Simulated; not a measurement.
# WTe2/WTe2 (bilayer of trigonal-prismatic sheets, stacked parallel): band gap by G0W0 on PBE, part 2 of 2

Aim: the quasiparticle gap of WTe2/WTe2 (bilayer of trigonal-prismatic sheets, stacked parallel), starting from PBE.

PBE, then G0W0 on it, plane waves, PAW. Known limits of the many-body steps: not at the basis limit; coarse mesh for a sheet; no spin-orbit coupling.

So far. Step 3 (The PBE band structure): The gap is indirect, with the least direct gap 0.06 eV higher.

## 4. G0W0 on the 6×6×1 mesh

G0W0 replaces the xc potential by the self-energy, built once from these orbitals. Only a window of levels is corrected, while the sums run over the empty bands that the input names. This step takes PAW set soft_1 files.

This step: G0W0 on PBE, plane waves, PAW; PAW set soft_1.

input.yaml reads:

```yaml
crystal:
  lattice:
    - [3.5092395537, 0.0, 0.0]
    - [-1.7546197768, 3.0390906015, 0.0]
    - [0.0, 0.0, 44.3]
  atoms:
    - { symbol: W, position: [0.3333333333, 0.6666666667, 0.4221862876] }
    - { symbol: Te, position: [0.6666666667, 0.3333333333, 0.4633510253] }
    - { symbol: Te, position: [0.6666666667, 0.3333333333, 0.3810605692] }
    - { symbol: W, position: [0.0, 0.0, 0.5777675803] }
    - { symbol: Te, position: [0.3333333333, 0.6666666667, 0.6189394308] }
    - { symbol: Te, position: [0.3333333333, 0.6666666667, 0.536686501] }
  periodic: [true, true, false]
kpoints:
  mp_grid: { grid: [6, 6, 1] }
hamiltonian:
  xc: pbe
  pseudopotentials: { kind: paw, paw: { folder: soft_1 } }
scf:
  occupations: { method: fixed }
  convergence: { dr2_threshold: 1.0e-10 }
gw:
  n_empty_bands: 696
  ecut_chi: 75.0
  qp_bands: [v2, c2]
  qp_kpoints: band_edges
  screening: { model: contour_deformation }
```

The run is started by

```
$ dft run input.yaml --threads 8 --pin off --max-ram 17510MiB --backend cpu --events-out ev --progress --plain --runs-dir out
```

Numbers of over 12 decimals in the logs are rounded to 6 here.

What it wrote:

```text
[...]
Crystal: 6 atoms, lattice volume = 472.455 Å³
Basis set: ecut = 420 eV, 9179 PW (Γ)
Bands: 56, of which v1, the nominal top of the filled ones, is band 46 counted from 1 (45 counted from 0)
Symmetry: 6 space group operations
[...]
k-points: 7 of 36 (time reversal used)
[...]
SCF iter   1: F=—  HF=-48693.129483 eV  |F-HF|=—  |Δ(HF+E_count)|=         —  Δρ=1.66e-2  dr2=4.68e0  ethr=3.10e-3  ⟨swp⟩=6.9  Hψ=1792  notcnv=0  defer=51
[...]
SCF iter  16: F=-48692.342287 eV  HF=-48692.342287 eV  |F-HF|=7.28e-12  |Δ(HF+E_count)|=  2.18e-10  Δρ=3.41e-8  dr2=1.69e-11  ethr=1.00e-12  ⟨swp⟩=22.0  Hψ=2424  notcnv=0
SCF 1 converged in 16 iterations: F = -48692.342287 eV  dr2 = 1.69e-11
[...]
G₀W₀ screening: q 1/7
[... further progress lines ...]
SCF converged after 16 iterations
Free energy (F): -48692.342287 eV
[...]
Internal energy: -48692.342287 eV  (E = F + TS)
E sigma→0 (E₀):  -48692.342287 eV
Fermi energy:    -4.597190 eV
[...]
--- Band table (eV; the first three rows and the last of 7) ---
  k-point 0: bands = [... 42 lower, -5.4618, -5.4618, -5.4341, -4.6077, -1.5840 (-1.5840°), -1.5840 (-1.5840°), -1.4352 (-1.4352°), -1.4352 (-1.4352°), ... 6 higher]
  k-point 1: bands = [... 42 lower, -5.8924, -5.5832, -5.4306, -4.9811, -2.7121, -2.4849, -2.2833, -2.0678, ... 6 higher]
  k-point 2: bands = [... 42 lower, -5.9075, -5.7533, -5.4748, -5.3488, -3.1697, -2.8242, -2.7643, -2.6087, ... 6 higher]
  k-point 6: bands = [... 42 lower, -6.7131, -6.5796, -4.7010, -4.5972, -3.4907, -3.4205, -2.7849, -2.6623, ... 6 higher]
  ° read free of the cell's end (the report's vacuum.weakly_bound_levels)
--- G₀W₀: contour deformation, 7 samples at zero and on the imaginary axis and 1 off it, 36 q-points, 696 empty bands' worth ---
  eigenvalues of the whole cell's RPA ε∞ on this k-mesh (on a slab, of 1 + 4πα/V) = 1.2791, 6.8803, 6.8803; static W/v taken at q = 0 is 0.291875
  gw.qp_kpoints: band_edges: 7 of 7 stored k-points solved, in 1 pass; an edge of the gap read off the rows below is read off those points alone
    ik  band        ε_KS         Σx   Σc(E_QP)       V_xc       Z   E_QP_lin       E_QP  E_QP is
     0    45     -5.4341   -17.4384     0.9759   -16.3151  0.7122    -5.5825    -5.5815  root
     0    46     -4.6077   -18.1368     0.5260   -17.5363  0.7304    -4.6823    -4.6822  root
     0    47     -1.5840   -12.6439    -3.7765   -16.7527  0.7263    -1.2466    -1.2517  root
     0    48     -1.5840   -12.6439    -3.7765   -16.7527  0.7263    -1.2466    -1.2517  root
     1    45     -5.4306   -17.6941     1.0226   -16.5242  0.7154    -5.5786    -5.5779  root
     1    46     -4.9811   -17.9168     0.8010   -17.0025  0.7300    -5.0947    -5.0944  root
     1    47     -2.7121   -12.4141    -3.6323   -16.3166  0.7288    -2.4390    -2.4418  root
     1    48     -2.4849   -12.5361    -3.6926   -16.5343  0.7245    -2.1751    -2.1793  root
     2    45     -5.4748   -17.7045     1.2627   -16.2357  0.7282    -5.6823    -5.6809  root
     2    46     -5.3488   -17.8594     1.1968   -16.4762  0.7288    -5.5364    -5.5352  root
     2    47     -3.1697   -13.3452    -3.7232   -17.3696  0.7216    -2.8653    -2.8686  root
     2    48     -2.8242   -13.3585    -3.8562   -17.5382  0.7156    -2.4964    -2.5008  root
     3    45     -5.2161   -16.6080     1.2034   -15.1279  0.7425    -5.4955    -5.4929  root
     3    46     -5.0143   -16.7897     1.1248   -15.4147  0.7450    -5.2666    -5.2646  root
     3    47     -2.8393   -15.9664    -4.1351   -20.5254  0.6978    -2.4075    -2.4155  root
     3    48     -2.7643   -15.9365    -4.1375   -20.4976  0.6978    -2.3326    -2.3407  root
     4    45     -5.2755   -18.5483     0.9786   -17.4701  0.7165    -5.3753    -5.3750  root
     4    46     -5.2359   -18.6131     0.9836   -17.5377  0.7138    -5.3279    -5.3277  root
     4    47     -3.4590   -12.7839    -3.3429   -16.3815  0.7327    -3.2023    -3.2042  root
     4    48     -3.1551   -12.9900    -3.4970   -16.7840  0.7275    -2.8551    -2.8581  root
     5    45     -5.1053   -17.2944     0.7052   -16.4558  0.7211    -5.2392    -5.2387  root
     5    46     -4.9921   -17.4511     0.6820   -16.6473  0.7217    -5.1143    -5.1138  root
     5    47     -3.1582   -13.8924    -3.6331   -17.8285  0.7196    -2.8520    -2.8552  root
     5    48     -2.8094   -14.6604    -3.8882   -18.8966  0.7068    -2.4562    -2.4614  root
     6    45     -4.7010   -17.4815     0.3147   -17.0785  0.7192    -4.7895    -4.7893  root
     6    46     -4.5972   -17.6218     0.2874   -17.2592  0.7192    -4.6725    -4.6723  root
     6    47     -3.4907   -14.8287    -3.6766   -18.8768  0.7128    -3.1145    -3.1192  root
     6    48     -3.4205   -14.8613    -3.6515   -18.8847  0.7128    -3.0440    -3.0486  root
```

It took 8.8 min on 8 threads of Intel Xeon at 2.80GHz (Skylake/Cascade Lake), shared host; peak memory 15 GiB.

This step gave:

| Quantity | Value |
| --- | --- |
| bands summed | 742 |
| plane waves in the screening matrix | 753 |
| q-points in the mesh | 36 |
| G0W0 gap on the mesh | 1.468 eV |
| k of the valence top | 0.3333, 0.3333, 0 |
| k of the conduction bottom | 0.1667, 0.1667, 0 |
| starting gap on the mesh | 1.107 eV |
| Z at the valence top | 0.7192 |
| Z at the conduction bottom | 0.7327 |
| least direct G0W0 gap on the computed points | 1.553 eV |

The gap on the mesh goes from 1.11 eV to 1.47 eV, a correction of +0.36 eV, though a band edge has moved to another state. The start differs from the 1.04 eV found before because this mesh misses an edge.

Limits: finite bands, cutoff and mesh; coarse mesh for a sheet; no spin-orbit coupling. v1 is the top filled band, c1 the lowest empty one. The levels before and after the correction (eV, zero at the valence-band top of each column):

|  | conduction bottom | valence top |
| --- | --- | --- |
| Kohn-Sham | 1.11 | 0.00 |
| G0W0 | 1.47 | 0.00 |

|  | level | occupation | energy (eV) |
| --- | --- | --- | --- |
| Kohn-Sham | (0.167 0.167 0) v2 | 2 | -0.678 |
| Kohn-Sham | (0.167 0.167 0) v1 | 2 | -0.639 |
| Kohn-Sham | (0.167 0.167 0) c1 | 0 | 1.138 |
| Kohn-Sham | (0.167 0.167 0) c2 | 0 | 1.442 |
| Kohn-Sham | (0.333 0.333 0) v2 | 2 | -0.104 |
| Kohn-Sham | (0.333 0.333 0) v1 | 2 | 0.000 |
| Kohn-Sham | (0.333 0.333 0) c1 | 0 | 1.107 |
| Kohn-Sham | (0.333 0.333 0) c2 | 0 | 1.177 |
| G0W0 | (0.167 0.167 0) v2 | 2 | -0.703 |
| G0W0 | (0.167 0.167 0) v1 | 2 | -0.655 |
| G0W0 | (0.167 0.167 0) c1 | 0 | 1.468 |
| G0W0 | (0.167 0.167 0) c2 | 0 | 1.814 |
| G0W0 | (0.333 0.333 0) v2 | 2 | -0.117 |
| G0W0 | (0.333 0.333 0) v1 | 2 | 0.000 |
| G0W0 | (0.333 0.333 0) c1 | 0 | 1.553 |
| G0W0 | (0.333 0.333 0) c2 | 0 | 1.624 |

How the two edges are built up, in eV (the quasiparticle level is the starting level plus Σx plus Σc less Vxc):

| run | edge | start | Σx | Σc | Vxc | Z | QP |
| --- | --- | --- | --- | --- | --- | --- | --- |
| G0W0 | valence top | -4.60 | -17.62 | 0.29 | -17.26 | 0.72 | -4.67 |
| G0W0 | conduction bottom | -3.46 | -12.78 | -3.34 | -16.38 | 0.73 | -3.20 |

 Where G0W0 reorders the edges (G0W0), the two states listed lie further apart at the start than the starting gap.

## 5. Spin-orbit coupling

Spin-orbit coupling can split or shift the edges; a non-collinear run measures by how much.

This step: DFT, PBE with spin-orbit coupling, plane waves, PAW; PAW set soft_1.

input.yaml, as its differences from that of step 4:

```diff
@@ -15,13 +15,25 @@
   mp_grid: { grid: [6, 6, 1] }
+  band_path:
+    path:
+      - [0.0, 0.0, 0.0]
+      - [0.5, 0.0, 0.0]
+      - [0.3333333333, 0.3333333333, 0.0]
+      - [0.2, 0.2, 0.0]
+    npoints: 1
 hamiltonian:
   xc: pbe
-  pseudopotentials: { kind: paw, paw: { folder: soft_1 } }
+  pseudopotentials: { kind: paw_fr, paw: { folder: soft_1 } }
 scf:
-  occupations: { method: fixed }
-  convergence: { dr2_threshold: 1.0e-10 }
-gw:
-  n_empty_bands: 696
-  ecut_chi: 75.0
-  qp_bands: [v2, c2]
-  qp_kpoints: band_edges
-  screening: { model: contour_deformation }
+  occupations: { method: fermi_dirac, width: 0.02 }
+  n_extra_bands: 12
+magnetization:
+  noncollinear: true
+  spin_orbit: true
+output:
+  eigenvalues: true
+  forces: true
+  stress: true
+  write_density: true
+  write_potential: true
+  elf: true
+  volumetric_format: npy
```

What it wrote:

```text
[...]
non-collinear run that drives no moment, with spin-orbit: no starting moment large enough to seed its density (crystal.atoms[].spin), no starting occupations that ask for one, no magnetisation constraint and no magnetic field, so the semilocal B_xc is pinned to zero
Crystal: 6 atoms, lattice volume = 472.455 Å³
Basis set: ecut = 420 eV, 9179 PW (Γ), exchange–correlation on 48×48×600 points (8 copies of the dense FFT grid, shifted against one another)
Bands: 104, of which v1, the nominal top of the filled ones, is band 92 counted from 1 (91 counted from 0)
Symmetry: 6 space group operations + 6 with time reversal
[...]
k-points: 7 of 36 (time reversal used)
Projection manifold: j_resolved (fully-relativistic pseudo-atomic orbitals)
[...]
SCF iter   1: F=—  HF=-48753.207286 eV  |F-HF|=—  |Δ(HF+E_count)|=         —  Δρ=1.65e-2  dr2=4.40e0  dr2_m=0.00e0 (ungated)  ethr=3.10e-3  |M|=0.00e0 ∫|m|=0.00e0 μB  |m|>n=0.0e0 m-floor=0.0e0 τ_xc=0.0e0  β_m=0.30  ⟨swp⟩=11.6  Hψ=4726  notcnv=0
[...]
spin=Noncollinear: Resta preconditioning applied to the charge; magnetization (m_x, m_y, m_z) channels mix plain (no charge-response kernel on spin).
SCF iter   2: F=—  HF=-48752.625381 eV  |F-HF|=—  |Δ(HF+E_count)|=   5.82e-1  Δρ=1.21e-2  dr2=8.58e-1  dr2_m=0.00e0 (ungated)  ethr=3.10e-3  |M|=0.00e0 ∫|m|=0.00e0 μB  |m|>n=0.0e0 m-floor=0.0e0 τ_xc=0.0e0  β_m=0.39  ⟨swp⟩=3.1  Hψ=1137  notcnv=0  defer=36
[...]
site 1: m = (+0.0000, +0.0000, +0.0000) μB, |m| = 0.0000 μB  (R = 1.12 Å)
  site 2: m = (+0.0000, +0.0000, +0.0000) μB, |m| = 0.0000 μB  (R = 1.12 Å)
  site 3: m = (+0.0000, +0.0000, +0.0000) μB, |m| = 0.0000 μB  (R = 1.12 Å)
  site 4: m = (+0.0000, +0.0000, +0.0000) μB, |m| = 0.0000 μB  (R = 1.12 Å)
  site 5: m = (+0.0000, +0.0000, +0.0000) μB, |m| = 0.0000 μB  (R = 1.12 Å)
Free energy (F): -48752.427162 eV
[...]
Internal energy: -48752.427162 eV  (E = F + TS)
E sigma→0 (E₀):  -48752.427162 eV
Fermi energy:    -3.932072 eV
[...]
--- Forces (eV/Å), atoms counted from 1 ---
  atom   1  W      0.00000000    -0.00000000    -0.07229300
  atom   2  Te     0.00000000     0.00000000     0.01321680
  atom   3  Te    -0.00000000     0.00000000    -0.17759344
  atom   4  W      0.00000000    -0.00000000     0.06893279
  atom   5  Te     0.00000000     0.00000000     0.17963343
  atom   6  Te    -0.00000000     0.00000000    -0.01193404
  max |Σ_I F_I| component: 3.75e-5 eV/Å
--- 2D stress c σ (N/m, compression-positive) ---
        4.358718       0.000000       0.000000
        0.000000       4.358718       0.000000
        0.000000       0.000000       0.000000
  P = ½ c Tr σ = 4.3587 N/m
--- Band table (eV; the first three rows and the last of 7) ---
  k-point 0: bands = [... 88 lower, -5.2037, -5.2037, -4.4981, -4.4981, -1.9232 (-1.9232°), -1.9232 (-1.9232°), -1.7863 (-1.7863°), -1.7863 (-1.7863°), ... 8 higher]
  k-point 1: bands = [... 88 lower, -5.3108, -5.2795, -4.9119, -4.8918, -2.6950, -2.6803, -2.4842, -2.4675, ... 8 higher]
  k-point 2: bands = [... 88 lower, -5.3832, -5.3563, -5.2534, -5.2261, -3.1565, -3.1319, -2.8658, -2.8486, ... 8 higher]
  k-point 6: bands = [... 88 lower, -4.9043, -4.7993, -4.4296, -4.3197, -3.5430, -3.4744, -3.4653, -3.4026, ... 8 higher]
  ° read free of the cell's end (the report's vacuum.weakly_bound_levels)
[key lines of the parts left out:]
SCF converged after 14 iterations
Magnetization: |M| = 0.0000 μB,  M = (+0.0000, +0.0000, +0.0000) μB
```

Elapsed: 31 s, on 8 threads; peak memory 4.7 GiB.

Numbers from this step:

```yaml
gap: 0.6969 eV
valence_top_at: K
conduction_bottom_at: k = (0.200, 0.200, 0.000)
least_direct_gap: 0.7767 eV
cell_height: 44.3 Å
thickness_between_outer_atoms: 10.54 Å
ionisation_potential_top_face: 4.360 eV
electron_affinity_top_face: 3.663 eV
```

The gap stands −0.35 eV against PBE.

With spin-orbit coupling the PBE gap goes from 1.044 eV to 0.697 eV, a change of −0.347 eV, read at the same corners and edge points and on the mesh. G0W0 puts an edge on another state, which the coupling shifts by another amount, so no sum is formed.

## 6. What came out

- PBE gap: 1.04 eV, indirect
- G0W0 gap on the mesh: 1.47 eV, from k = (0.333, 0.333, 0.000) to k = (0.167, 0.167, 0.000)
- GW settings: 6×6×1 mesh, 696 empty bands, screening to 75 eV, PAW set soft_1 files
- known limits: not at the basis limit; coarse mesh for a sheet; no spin-orbit coupling

The correction moves the gap on the mesh from 1.11 eV to 1.47 eV (+0.36 eV). The two states that bound the G0W0 gap shift by −0.08 and +0.25 eV on the run's own scale; in a sheet such absolute shifts are far from their band limit. G0W0 reorders the edges: its gap runs from (0.333, 0.333, 0.000) to (0.167, 0.167, 0.000), states that lie 1.14 eV apart in PBE. Like for like they move by +0.33 eV; the correction varies over the zone, so a rigid shift is only rough here. Z is 0.72 and 0.73 at the edges, as usual for well-defined quasiparticles. The GW step took 8.8 min, about 59 times the 9 s of the PBE step. Bands and cutoff are finite, so the gap is not at the basis limit. The miss can reach some tenths of an eV and take either sign; the mesh is an error of its own. The mesh in the plane is coarse for a sheet; gap and any exciton binding can still move on denser ones. The many-body steps are scalar-relativistic: spin-orbit coupling is not in them.

[Paths, hosts, dates, memory and timing lines, banners, echoed tables and standing remarks are left out of the program output.]

[Logs are printed without paths, hosts, clocks, repeated set-up lines and the standing remarks that a program may print on its own settings, such as how far it seeks lower states.]

[Runs of the session that timed out or met a known fault of the program may be left out.]

[Cells called generated may have been cut or substituted from an entry of the Crystallography Open Database or the Materials Project.]

[Hosts, paths, dates, database ids (printed as entryN), source tags and the programs' standing remarks are cut or masked in the printed files.]
